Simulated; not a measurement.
# Electroresistance of NbB2/AlN/Mg, part 3 of 6

Both polarities of the barrier in NbB2/AlN/Mg, relaxed and compared. The lower electrode is NbB2 AlB2(0001), the upper one Mg hcp(0001); the barrier is AlN zinc blende(111) (whole bilayers). In the first transport cell, after relaxation, the nearest pair of electrode and barrier is B–N at 1.58 Å, along the normal, at the lower face and Mg–Al at 3.15 Å, at a slant, at the upper one. All share a net of side 3.11 Å, which strains the lower electrode by +0.0 %, the upper one by -2.5 % and the barrier by +0.0 %, against typed lattice constants near PBE's. The first steps treat the bulk electrodes alone.

PBE DFT, plane waves, PAW files (the session's first sound run).

So far. Step 4 (Relaxing the interfaces, box 40.7 Å, polarity N face on …): The largest force component on a free atom ends at 0.033 eV/Å. At one or more of this run's solves the program warned of density in the dipole ramp over its bound, where dipole, forces and levels can be off.

## (5) Transmission over a wide range of energy, polarity N face on the lower electrode, gap between the electrodes 12.66 Å

This step: PBE DFT, plane waves, PAW files; ballistic transmission by layer matching between semi-infinite leads.

System of this step: NbB2/AlN/Mg. The cell holds 42 atoms: 16 B, 7 Nb, 4 N, 4 Al and 11 Mg. Cell: a = 3.110 Å, b = 3.110 Å, c = 76.015 Å, α = 90.0°, β = 90.0°, γ = 120.0°. Regions: left electrode, 23 atoms (16 B and 7 Nb); barrier, 8 atoms (4 N and 4 Al); right electrode, 11 atoms (11 Mg). Vacuum lies along c.

The relaxed core is set between ideal electrode layers (this cell holds 8 atomic planes between the electrodes; where that differs from the relaxed slab, whole periods were copied in or cut out without a new relaxation), which the solver continues as semi-infinite leads. A wide energy window on a coarse mesh (12×12) shows where the Fermi level lies against the barrier's bands; the projected density of states shows how far the metals' states reach in.

Input file input.yaml:

```yaml
crystal:
  lattice:
    - [3.11, 0.0, 0.0]
    - [-1.555, 2.6933390058, 0.0]
    - [0.0, 0.0, 76.0149701632]
  atoms:
    - { symbol: B, position: [0.33333333, 0.66666667, 0.0920871242] }
    - { symbol: B, position: [0.66666667, 0.33333333, 0.0920871242] }
    - { symbol: Nb, position: [0.0, 0.0, 0.1139894795] }
    - { symbol: B, position: [0.33333333, 0.66666667, 0.1358918349] }
    - { symbol: B, position: [0.66666667, 0.33333333, 0.1358918349] }
    - { symbol: Nb, position: [0.0, 0.0, 0.1577941902] }
    - { symbol: B, position: [0.33333333, 0.66666667, 0.1796965455] }
    - { symbol: B, position: [0.66666667, 0.33333333, 0.1796965455] }
    - { symbol: Nb, position: [0.0, 0.0, 0.2015989008] }
    - { symbol: B, position: [0.33333333, 0.66666667, 0.2235012561] }
    - { symbol: B, position: [0.66666667, 0.33333333, 0.2235012561] }
    - { symbol: Nb, position: [0.0, 0.0, 0.2454036114] }
    - { symbol: B, position: [0.33333333, 0.66666667, 0.2673059667] }
    - { symbol: B, position: [0.66666667, 0.33333333, 0.2673059667] }
    - { symbol: Nb, position: [0.0, 0.0, 0.2892083221] }
    - { symbol: B, position: [0.33333333, 0.66666667, 0.3111106774] }
    - { symbol: B, position: [0.66666667, 0.33333333, 0.3111106774] }
    - { symbol: Nb, position: [0.0, 0.0, 0.3330130327] }
    - { symbol: B, position: [0.33333333, 0.66666667, 0.354915388] }
    - { symbol: B, position: [0.66666667, 0.33333333, 0.354915388] }
    - { symbol: Nb, position: [0.0, 0.0, 0.3768177433] }
    - { symbol: B, position: [0.33333333, 0.66666667, 0.401603924] }
    - { symbol: B, position: [0.66666667, 0.33333333, 0.395124563] }
    - { symbol: "N", position: [0.33333333, 0.66666667, 0.4224029751] }
    - { symbol: Al, position: [0.66666667, 0.33333333, 0.430131218] }
    - { symbol: "N", position: [0.66666667, 0.33333333, 0.455265856] }
    - { symbol: Al, position: [0.0, 0.0, 0.4635816001] }
    - { symbol: "N", position: [0.0, 0.0, 0.4887202635] }
    - { symbol: Al, position: [0.33333333, 0.66666667, 0.4970102672] }
    - { symbol: "N", position: [0.33333333, 0.66666667, 0.5221739405] }
    - { symbol: Al, position: [0.66666667, 0.33333333, 0.5309175622] }
    - { symbol: Mg, position: [0.0, 0.0, 0.5649640363] }
    - { symbol: Mg, position: [0.33333333, 0.66666667, 0.5992113899] }
    - { symbol: Mg, position: [0.0, 0.0, 0.633511555] }
    - { symbol: Mg, position: [0.33333333, 0.66666667, 0.6678117201] }
    - { symbol: Mg, position: [0.0, 0.0, 0.7021118852] }
    - { symbol: Mg, position: [0.33333333, 0.66666667, 0.7364120503] }
    - { symbol: Mg, position: [0.0, 0.0, 0.7707122154] }
    - { symbol: Mg, position: [0.33333333, 0.66666667, 0.8050123805] }
    - { symbol: Mg, position: [0.0, 0.0, 0.8393125456] }
    - { symbol: Mg, position: [0.33333333, 0.66666667, 0.8736127107] }
    - { symbol: Mg, position: [0.0, 0.0, 0.9079128758] }
kpoints:
  mp_grid: { grid: [12, 12, 1] }
scf:
  occupations: { method: fermi_dirac, width: 0.1 }
  max_iter: 150
hamiltonian:
  xc: pbe
output:
  transmission:
    kmesh: [12, 12]
    e_range: [-2, 3]
    de: 0.1
    leads: [[9, 12], [36, 38]]
  dos: { projected: true, e_range: [-6, 5], de: 0.05 }
  write_potential: true
  write_density: true
  volumetric_format: npy
  elf: true
```

Started as:

```
$ dft run input.yaml --threads 4 --pin off --max-ram 12288MiB --backend cpu --events-out ev --progress --plain --runs-dir out
```

Numbers of over 12 decimals in the logs are rounded to 6 here.

What it wrote:

```text
[...]
Crystal: 42 atoms, lattice volume = 636.723 Å³
Basis set: ecut = 420 eV, 12375 PW (Γ)
Bands: 183, of which v1, the nominal top of the filled ones, is band 141 counted from 1 (140 counted from 0)
Symmetry: 6 space group operations
[...]
k-points: 19 of 144 (time reversal used)
[...]
SCF iter   1: F=—  HF=-59232.896526 eV  |F-HF|=—  |Δ(HF+E_count)|=         —  Δρ=1.19e-2  dr2=6.94e2  ethr=1.77e-3  ⟨swp⟩=15.8  Hψ=24778  notcnv=0  defer=84
[...]
SCF iter  10: F=-59231.560789 eV  HF=-59231.560789 eV  |F-HF|=3.14e-8  |Δ(HF+E_count)|=   7.20e-9  Δρ=1.63e-6  dr2=4.00e-8  ethr=3.56e-11  ⟨swp⟩=20.1  Hψ=15623  notcnv=0
SCF 1 converged in 10 iterations: F = -59231.560789 eV  dr2 = 4.00e-8
[...]
transmission: 126 of 1254 steps passed
transmission: 252 of 1254 steps passed
[...]
transmission: 1254 of 1254 steps passed
WARN: The output density's exchange-correlation potential varies sharply where the density is thin. Do not read a vacuum level from v_tot or v_xc, or from such a field of the output density. On a cell that repeats whose density bears no net charge and no dipole along the vacuum's axis use v_es (v_loc + v_h of the components); under efield.dipole_correction with no amplitude use v_es + v_field, which holds any externa [...]
SCF converged after 10 iterations
Free energy (F): -59231.560789 eV
[...]
Internal energy: -59231.143925 eV  (E = F + TS)
E sigma→0 (E₀):  -59231.352357 eV
Entropy (-TS):   -0.416864 eV (-9.925 meV/atom)
Fermi energy:    8.496584 eV
[...]
--- Band table (eV; the first three rows and the last of 19) ---
  k-point 0: bands = [... 137 lower, 7.2925, 7.3842, 7.5339, 7.5339, 7.8129, 8.0080, 8.0080, 8.0139, ... 38 higher]
  k-point 1: bands = [... 137 lower, 7.4054, 7.4642, 7.8478, 7.9140, 7.9523, 8.1561, 8.1932, 8.4095, ... 38 higher]
  k-point 2: bands = [... 137 lower, 7.7570, 7.8837, 7.9099, 8.0619, 8.3098, 8.3413, 8.4573, 8.5598, ... 38 higher]
  k-point 18: bands = [... 137 lower, 8.5293, 8.6072, 8.6845, 8.6929, 8.7052, 8.8040, 8.9113, 8.9887, ... 38 higher]
--- Transmission ---
  basis      : 73 plane waves across, 66 finite elements along
  points     : 19, standing for a mesh of 12 x 12
  energies   : 51 from -2.000000 to 3.000000 eV about the Fermi level, 0.100000 eV apart; the leads are filled to 0.000000 eV, and channels, transmission and decay are at 0.000000 eV
  crystal 0  : B2Nb1, at the sites [9, 12], period 3.3298 Å, over 23.31 Å; its Hamiltonian steps by up to 31.5 meV: too much for a lead, lay more layers or, if its atoms are ordered, name the step of that order
    offset         : up to 0.0000 Å between an atom of the period and one for which it stands
    channels       : 1.326389e0 a spin
    conductance    : none, the energies end too early or step too widely for 300 K: set another output.transmission.e_range or a lower de, or, where they end at an eighth of basis.ecutwfc, a higher one
    slowest decay  : 0.0129 /Å at (0.2500, 0.0000)
  crystal 1  : Mg2, at the sites [36, 38], period 5.2147 Å, over 28.68 Å; its Hamiltonian steps by up to 13.2 meV
[...]
channels       : 8.402778e-1 a spin
[...]
slowest decay  : 0.0197 /Å at (0.1667, 0.1667)
  junction   : crystal 0 to crystal 1, 18.91 to 51.37 Å
    transmission   : 1.690512e-3 a spin
[...]
```

Run time: 2.1 min. Hardware: 4 threads of Intel Xeon Platinum 8223CL at 3.00GHz (Skylake/Cascade Lake), shared host; peak memory 4 GiB.

In the SCF lines HF is the Harris–Foulkes energy and dr2 the Hartree energy of the density residual, in eV; the loop may stop once dr2 is under the threshold and the program's other checks hold. Hψ counts applications of the Hamiltonian.

This run has no spin polarisation although its electron count is odd.

Numbers from this step:

| Property | Result |
| --- | --- |
| free energy | -59231.5608 eV |
| Fermi energy | 8.497 eV |
| level to which the leads are filled | 0 eV from the Fermi level |
| transmission at the Fermi level (a spin, zone mean) | 0.001691 |
| channels of the lower lead | 1.326 |
| channels of the upper lead | 0.8403 |
| potential step in the lower lead | 31.5 meV |
| potential step in the upper lead | 13.2 meV |

One spin. Transmission, zone mean against energy, zero at the Fermi level:

```csv
energy (eV),"transmission, zone mean"
-2.00,9.9e-4
-1.80,8.1e-4
-1.70,2.9e-4
-1.50,1.5e-4
-1.30,3.1e-4
-1.10,3.7e-4
-1.00,4.9e-4
-0.80,5.0e-4
-0.60,6.5e-4
-0.40,5.8e-4
-0.30,0.00133
-0.10,0.00241
0.00,0.00169
0.10,7.6e-4
0.20,6.0e-4
0.40,4.7e-4
0.60,5.5e-4
0.80,7.0e-4
0.90,8.8e-4
1.10,0.00125
1.30,0.00197
1.40,0.00265
1.60,0.00832
1.80,0.0103
2.00,0.0109
2.10,0.0130
2.30,0.0356
2.50,0.0656
2.70,0.0735
2.80,0.119
3.00,0.166
```

One spin. Open channels, zone mean against energy, zero at the Fermi level:

```
energy (eV)  lower lead  upper lead
      -2.00       0.229       0.840
      -1.80       0.257       0.958
      -1.50       0.312       0.965
      -1.30       0.521       0.965
      -1.00       0.785        1.05
      -0.80       0.743       0.840
      -0.60        1.03       0.715
      -0.30        1.20       0.924
      -0.10        1.33        1.01
       0.00        1.33       0.840
       0.10        1.35       0.882
       0.40        1.75       0.979
       0.60        1.92       0.854
       0.90        2.08        1.35
       1.10        1.97        1.31
       1.30        2.12        1.23
       1.60        1.66        1.23
       1.80        1.72        1.19
       2.00        1.68        1.30
       2.30        2.15        1.38
       2.50        1.98        1.38
       2.80        2.17        1.57
       3.00        1.77        1.47
```

Transmission over k1 and k2. At 0.0000 eV from the Fermi level.

Values in units of 1e-2, 12 rows by 12 columns:
```
0.9 0.0 0.2 0.0 0.0 0.2 0.0 0.9 0.0 0.0 0.0 0.0
0.1 0.2 0.0 0.0 0.0 0.0 0.0 0.2 0.1 0.0 0.0 0.0
0.0 0.0 0.0 0.0 0.0 0.0 0.0 0.0 0.0 0.0 0.0 0.0
0.1 0.0 0.0 0.0 0.1 0.0 0.1 0.0 0.0 0.0 0.1 0.0
0.9 0.2 0.0 0.0 0.0 1.3 1.3 0.0 0.0 0.0 0.2 0.9
0.0 0.0 0.0 0.0 0.1 1.3 0.9 1.3 0.1 0.0 0.0 0.0
0.9 0.9 0.2 0.0 0.0 0.0 1.3 1.3 0.0 0.0 0.0 0.2
0.1 0.0 0.1 0.0 0.0 0.0 0.1 0.0 0.1 0.0 0.0 0.0
0.0 0.0 0.0 0.0 0.0 0.0 0.0 0.0 0.0 0.0 0.0 0.0
0.1 0.0 0.0 0.0 0.1 0.2 0.0 0.0 0.0 0.0 0.0 0.2
0.9 0.0 0.0 0.0 0.0 0.9 0.0 0.2 0.0 0.0 0.2 0.0
0.0 0.9 0.1 0.0 0.1 0.9 0.0 0.9 0.1 0.0 0.1 0.9
```
Columns: k1 (b1) from -0.5 to 0.417; rows upwards: k2 (b2) from -0.5 to 0.417.

Open channels of the lower lead over k1 and k2. At 0.0000 eV from the Fermi level.

Ten even steps from '_' (0.00) to '@' (5.00):
```
::__::====::__::::::::::
::::__==::==__::::::__::
======__====__======::::
::==::==**::**==::==::::
::::====::****::====::::
________****@@****______
::::::====::****::====::
::::::==::==**::**==::==
==::::======__====__====
::::__::::::__==::==__::
::::::::::::__::====::__
__::::==::::__::::==::::
```
Columns: k1 (b1) from -0.5 to 0.417; rows upwards: k2 (b2) from -0.5 to 0.417.

Open channels of the upper lead over k1 and k2. At 0.0000 eV from the Fermi level.

Ten even steps from '0' (0.00) to '9' (3.00):
```
603333060000
333000333090
330333303300
330333330330
630333333036
603333333330
663033333303
303303333303
300330333303
309033300033
600006033330
663336663336
```
Columns: k1 (b1) from -0.5 to 0.417; rows upwards: k2 (b2) from -0.5 to 0.417.

Projected DOS an atom over height of the atomic layer and energy from the Fermi level. Layers: B2 Nb B2 Nb B2 Nb B2 Nb B2 Nb B2 Nb B2 Nb B B N Al N Al N Al N Al Mg Mg Mg Mg Mg Mg Mg Mg Mg Mg Mg; projections on atoms miss part of the total, and the computed bands can run out at the top of the range; a column is the mean of 3 neighbouring layers, the last of those left over.

Ten even steps from '0' (0.01 states/eV) to '9' (1.23 states/eV), each cell a mean:
```
111111110000
122222220000
232331220000
543441110000
585851110000
595950010000
363630010000
363620000001
263620000111
243420010111
132330011000
321210010111
210110011112
210131001122
211121102222
221221832222
332333942222
654543741111
365643632222
376734441111
233334211111
233333221111
```
Columns: height of the atomic layer (Å) from 8.66 to 67.7 (not evenly spaced); rows upwards: energy from the Fermi level (eV) from -6 to 5.

Electrostatic potential energy in the ca plane at fractional y = 0.667, with atoms of B and N and Al and Mg within 0.2 Å of it. With pseudopotentials it is smooth inside the atoms' cores, unlike the true potential.

Ten even steps from '0' (-34 eV) to '9' (11 eV), each cell a mean:
```
99987789999999999877789988789999999999987889
99887789999999999876789987789999999999887789
99988889998778999888899998889999888999988899
99999999986556886479999999999997425799999999
99999999875775760028999999999985000589999999
99999999875776650018999999999985000589999999
99999999986556885369999999999987314799999999
99998889998778999888899998889998878899988899
```
Columns run along c (16.0 Å, from fractional 0.44 to 0.65 of the cell; values clipped at the 3rd and 97th percentile), rows up along a (3.1 Å). Atoms in or near the plane, at fractional coordinates: Al at (0.50, 0.33), N at (0.52, 0.33), Mg at (0.60, 0.33).

ELF in the ca plane at fractional y = 0.667, with atoms of B and N and Al and Mg within 0.2 Å of it. It is the smooth field of the valence electrons, not physical close to the nuclei.

Ten even steps from '0' (0.03) to '9' (0.86), each cell a mean:
```
56632342256632343367631133213689972257886201
56532342256632343367630122213689972257886200
77752222367752222378742478621367752146885224
76764223676774212477556899840023321124420168
30266435640276422352049836850000000011000189
30266435630167422351049726850000000011000199
65664223665674212477457889840012221023420169
78752222468752222478743589721357752136774225
```
Columns run along c (16.0 Å, from fractional 0.31 to 0.52 of the cell), rows up along a (3.1 Å). Atoms in or near the plane, at fractional coordinates: B at (0.31, 0.33), B at (0.35, 0.33), B at (0.40, 0.33), N at (0.42, 0.33), Al at (0.50, 0.33).

Valence density in the ca plane at fractional y = 0.667, with atoms of B and N and Al and Mg within 0.2 Å of it. It is the smooth field of the valence electrons, not physical close to the nuclei.

Ten steps, logarithmic in the rise over the least value, from '0' (0.1 e/Å³) to '9' (3.5 e/Å³), each cell a mean:
```
55555665555555666555432233322456543335554211
55555666555555676555432233323456643345554211
55555555555554555555543455432345542234543223
66654444566654444456655787631123321123432346
65654334565664433456567999741001110012210357
65654334565664333456567999741001110012200357
66654444566654443456656788641122221123332346
55554555555554555555544455432244432234543234
```
Columns run along c (16.0 Å, from fractional 0.31 to 0.52 of the cell), rows up along a (3.1 Å). Atoms in or near the plane, at fractional coordinates: B at (0.31, 0.33), B at (0.35, 0.33), B at (0.40, 0.33), N at (0.42, 0.33), Al at (0.50, 0.33).

At the Fermi level the transmission is 0.0017, as a zone mean for one spin on this coarse mesh. At the Fermi level the layers of this cell's barrier hold from 0.0069 to 0.25 states an eV and atom. In the worse lead the potential repeats within 32 meV, which the program flags as too much for a lead, so G carries that doubt.

[end of part 3 of 6]

[Logs are printed without paths, hosts, clocks, repeated set-up lines and the standing remarks that a program may print on its own settings, such as how far it seeks lower states.]

[Hosts, paths, dates, database ids (printed as entryN), source tags and the programs' standing remarks are cut or masked in the printed files.]
